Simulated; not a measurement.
# What Te2As (built on the sites of a database entry of BiO2) distorts into, part 3 of 3

Aim: this structure of Te2As (built on the sites of a database entry of BiO2) is to be tested for unstable modes, and one is followed downhill.

DFT LDA, scalar-relativistic, plane waves, PAW.

So far. Step 5 (Energy along the mode, all amplitudes (two of the runs …): The lowest of the steps tried is at 0.45 Å, 41.7 meV/atom below the parent; the bottom of the well need not coincide with a step. Step 7 (The new phase in its own primitive cell): The largest force component left is 0.014 meV/Å and the pressure is 0.000 GPa, within the tolerances set. The cell now holds 28.81 Å³/atom. The relaxed cell has a = 3.759, c = 12.229 Å (conventional setting).

The structure was built from a prototype and need not be the compound's stable phase.

**8. Modes of the new phase, k-mesh 8×8×4**

A relaxed structure may still be a saddle point, so its zone-centre modes are computed. No field response is asked, since the mesh shows no gap.

input.yaml reads:

```yaml
crystal:
  lattice:
    - [3.7593974851, 0.0, 0.0]
    - [0.0, 3.7593974851, 0.0]
    - [0.0, 0.0, 12.2291465901]
  atoms:
    - { symbol: As, position: [0.5, 0.5, 0.5] }
    - { symbol: As, position: [0.0, 0.0, 0.0] }
    - { symbol: Te, position: [0.0, 0.5, 0.1605458005] }
    - { symbol: Te, position: [0.5, 0.0, 0.8394541995] }
    - { symbol: Te, position: [0.0, 0.5, 0.6605458005] }
    - { symbol: Te, position: [0.5, 0.0, 0.3394541995] }
kpoints:
  mp_grid: { grid: [8, 8, 4] }
hamiltonian:
  xc: lda
scf:
  occupations: { method: methfessel_paxton, width: 0.15 }
output:
  eigenvalues: true
phonons:
  method: dfpt
```

Command:

```
$ dft run input.yaml --threads 8 --pin off --max-ram 14336MiB --backend cpu --events-out ev --progress --plain --runs-dir out
```

Numbers of over 12 decimals in the logs are rounded to 6 here.

Log:

```text
zone centre: on kpoints.mp_grid the ground state, and the responses unless they are solved on pairs of k-points, stand on 75 of the mesh's 256 k-points, reduced under 4 symmetry operations, with k and −k counted as one. Each operation leaves every solved displacement unchanged or reverses it
[...]
Crystal: 6 atoms, lattice volume = 172.835 Å³
Basis set: ecut = 420 eV, 3369 PW (Γ), exchange–correlation on 60×60×180 points (8 copies of the dense FFT grid, shifted against one another)
Bands: 57, of which v1, the nominal top of the filled ones, is band 47 counted from 1 (46 counted from 0)
Symmetry: 16 space group operations
k-points: 75 of 256 (irreducible under 4 space group operations, time reversal used)
[...]
SCF iter   1: F=—  HF=-36854.958086 eV  |F-HF|=—  |Δ(HF+E_count)|=         —  Δρ=4.69e-3  dr2=1.86e-2  ethr=1.77e-3  ⟨swp⟩=8.1  Hψ=17595  notcnv=0
[...]
SCF iter   9: F=-36854.948047 eV  HF=-36854.948047 eV  |F-HF|=0.00e0  |Δ(HF+E_count)|=  2.18e-11  S|Δr|=    0.00e0  Δρ=7.17e-8  dr2=8.79e-12  ethr=1.00e-12  ⟨swp⟩=11.5  Hψ=22594  notcnv=0
SCF 1 converged in 9 iterations: F = -36854.948047 eV  dr2 = 8.79e-12
[...]
DFPT response loops at Γ: preconditioner auto → Kerker (q_TF=auto, 2.465 Å⁻¹) (partly filled bands, converged f_vac=0.014); β = 1.00, the filter's whole step (`scf.mixing.beta` (0.50) is not read by the response loops under this deck's `scf.mixing.preconditioner`; to damp them name `kerker` or `kerker_dos`, under which they read `scf.mixing.beta`, and type it under 1.00, their step now; both keys bind the ground state too); Broyden in place of MSR1
SCF converged after 9 iterations
[...]
Free energy (F): -36854.948047 eV
[...]
Internal energy: -36854.947864 eV  (E = F + TS)
E sigma→0 (E₀):  -36854.948001 eV
Entropy (-TS):   -0.000183 eV (-0.031 meV/atom)
Fermi energy:    9.388965 eV
[...]
--- Band table (eV; the first three rows and the last of 75) ---
  k-point 0: bands = [... 43 lower, 8.0392, 8.1507, 10.0338, 10.0338, 10.0415, 10.4945, 10.8253, 10.8253, ... 6 higher]
  k-point 1: bands = [... 43 lower, 8.2543, 8.5894, 9.6333, 9.6333, 9.7166, 10.7523, 11.2764, 11.2764, ... 6 higher]
  k-point 2: bands = [... 43 lower, 8.5176, 9.1873, 9.1873, 9.2743, 9.2743, 11.0767, 11.0767, 11.7743, ... 6 higher]
  k-point 74: bands = [... 43 lower, 5.5898, 6.2485, 6.2485, 8.7228, 8.7228, 10.1260, 10.1260, 10.1260, ... 6 higher]
--- Phonons (Γ-DFPT): 5 representative perturbations + reference, on 75 of 256 k-points (Σ response iterations 16) ---
  k mesh reduced under 4 symmetry operations, with k and −k counted as one. Each operation leaves every solved displacement unchanged or reverses it
  ASR residual: 1.030e-4 → 0.000e0 eV/Å²; symmetrization residual: 1.822e-5 eV/Å²
  ASR residual per site (eV/Å²): 5.10e-5 5.10e-5 1.03e-4 1.03e-4 1.03e-4 1.03e-4
  Γ frequencies (cm⁻¹): -20.83 -20.83 0.00 0.00 0.00 20.99 20.99 41.30 41.30 63.62 116.54 122.47 151.12 151.12 156.17 156.17 177.03 197.13
  non-analytic LO–TO correction: not included (Born effective charges unavailable; polar crystals: no LO–TO splitting at Γ)
```

The job ended after 72 s (8 threads of Arm Neoverse V1, shared host; peak memory 2.6 GiB; 9.1 min of CPU time).

Numbers from this step:

* sum-rule residual before enforcement: 1.03e-4 eV/Å²
* point group: 4/mmm
* highest optical mode at the zone centre (no LO-TO term): 197.1 cm⁻¹
* lowest optical zone-centre mode: -20.83 cm⁻¹

Patterns of degenerate modes are one choice out of their space. The modes at Γ (shares of kinetic energy by element, %) (negative means imaginary):

```tsv
mode	frequency (cm⁻¹)	symmetry	As %	Te %
1	-20.8	Eu	7	93
2	-20.8	Eu	7	93
3	0.0	acoustic	23	77
4	0.0	acoustic	23	77
5	0.0	acoustic	23	77
6	21.0	Eg	0	100
7	21.0	Eg	0	100
8	41.3	Eg	28	72
9	41.3	Eg	28	72
10	63.6	B1g	11	89
11	116.5	B2u	0	100
12	122.5	A1g	0	100
13	151.1	Eg	72	28
14	151.1	Eg	72	28
15	156.2	Eu	70	30
16	156.2	Eu	70	30
17	177.0	B1g	89	11
18	197.1	A2u	77	23
```

Displacements in mode 2 (-20.8 cm⁻¹), the largest set to 1:
```
As1 -0.11 -0.46  0.00
As2 -0.11 -0.46  0.00
Te3  0.24 -0.73  0.00
Te4 -0.17  1.00  0.00
Te5 -0.17  1.00  0.00
Te6  0.24 -0.73  0.00
```

Displacements in mode 11 (116.5 cm⁻¹), the largest set to 1:
```
As1  0.00  0.00  0.00
As2  0.00  0.00  0.00
Te3  0.00  0.00 -1.00
Te4  0.00  0.00  1.00
Te5  0.00  0.00  1.00
Te6  0.00  0.00 -1.00
```

Before it was imposed, the acoustic sum rule was missed by 1.0e-4 eV/Å². Small misses are needed for a sound result but don't prove that mesh and cutoff are converged. The lowest optical mode is imaginary, 20.8i cm⁻¹, so the energy falls along it.

**9. Summary of results**

| Quantity | Value |
| --- | --- |
| unstable mode of the parent | q = (0, -0.5, -0.5), 72i cm⁻¹ |
| depth at the lowest point sampled | 41.7 meV/atom |
| largest atomic shift at that point | 0.45 Å |
| space group reached (within 0.01 Å) | P4_2/nmc |
| energy gained over the parent (first relaxation, on the mesh of the frozen mode) | 137 meV/atom |
| volume per atom, phase reached | 28.8 Å³ |
| lowest optical zone-centre mode, phase reached | -20.8 cm⁻¹ |
| highest optical mode at the zone centre (no LO-TO term), phase reached | 197 cm⁻¹ |

In words: Along this mode the structure falls into P4_2/nmc, 137 meV/atom below the parent. At the parent's cell the well is 41.70 meV/atom deep on the steps tried, with its lowest point at a shift of 0.45 Å. Relaxing atoms and cell changes the gain by +95.45 meV/atom against the lowest step (energies at zero smearing). Most of the total comes from this relaxation. The new phase still has an imaginary mode at the zone centre of its cell, so it is a saddle point on the way to a lower structure. Of the 4 patterns followed to their end from this parent, this one ends 0.713 meV/atom above the lowest, Pmmn. Another end point lies within 1 meV/atom; how such a difference moves with mesh and cutoff was not tested. Each path keeps the symmetry of its pattern, so a lower phase may lie along a pattern not tried. With no gap, or one that is small against the smearing, the frequencies hang on the k mesh and the smearing, most of all near Kohn anomalies. The phonon runs are without spin polarisation, although the cell has an odd electron count. Spin-orbit coupling is left out, which can matter for the heavy elements here. A phonon run warned that its eigensolver left some bands unconverged in a pass. The starting cell was built on a prototype and not taken from a measurement, so the phase need not exist.

[Logs are printed without paths, hosts, clocks, repeated set-up lines and the standing remarks that a program may print on its own settings, such as how far it seeks lower states.]

[Hosts, paths, dates, database ids (printed as entryN), source tags and the programs' standing remarks are cut or masked in the printed files.]
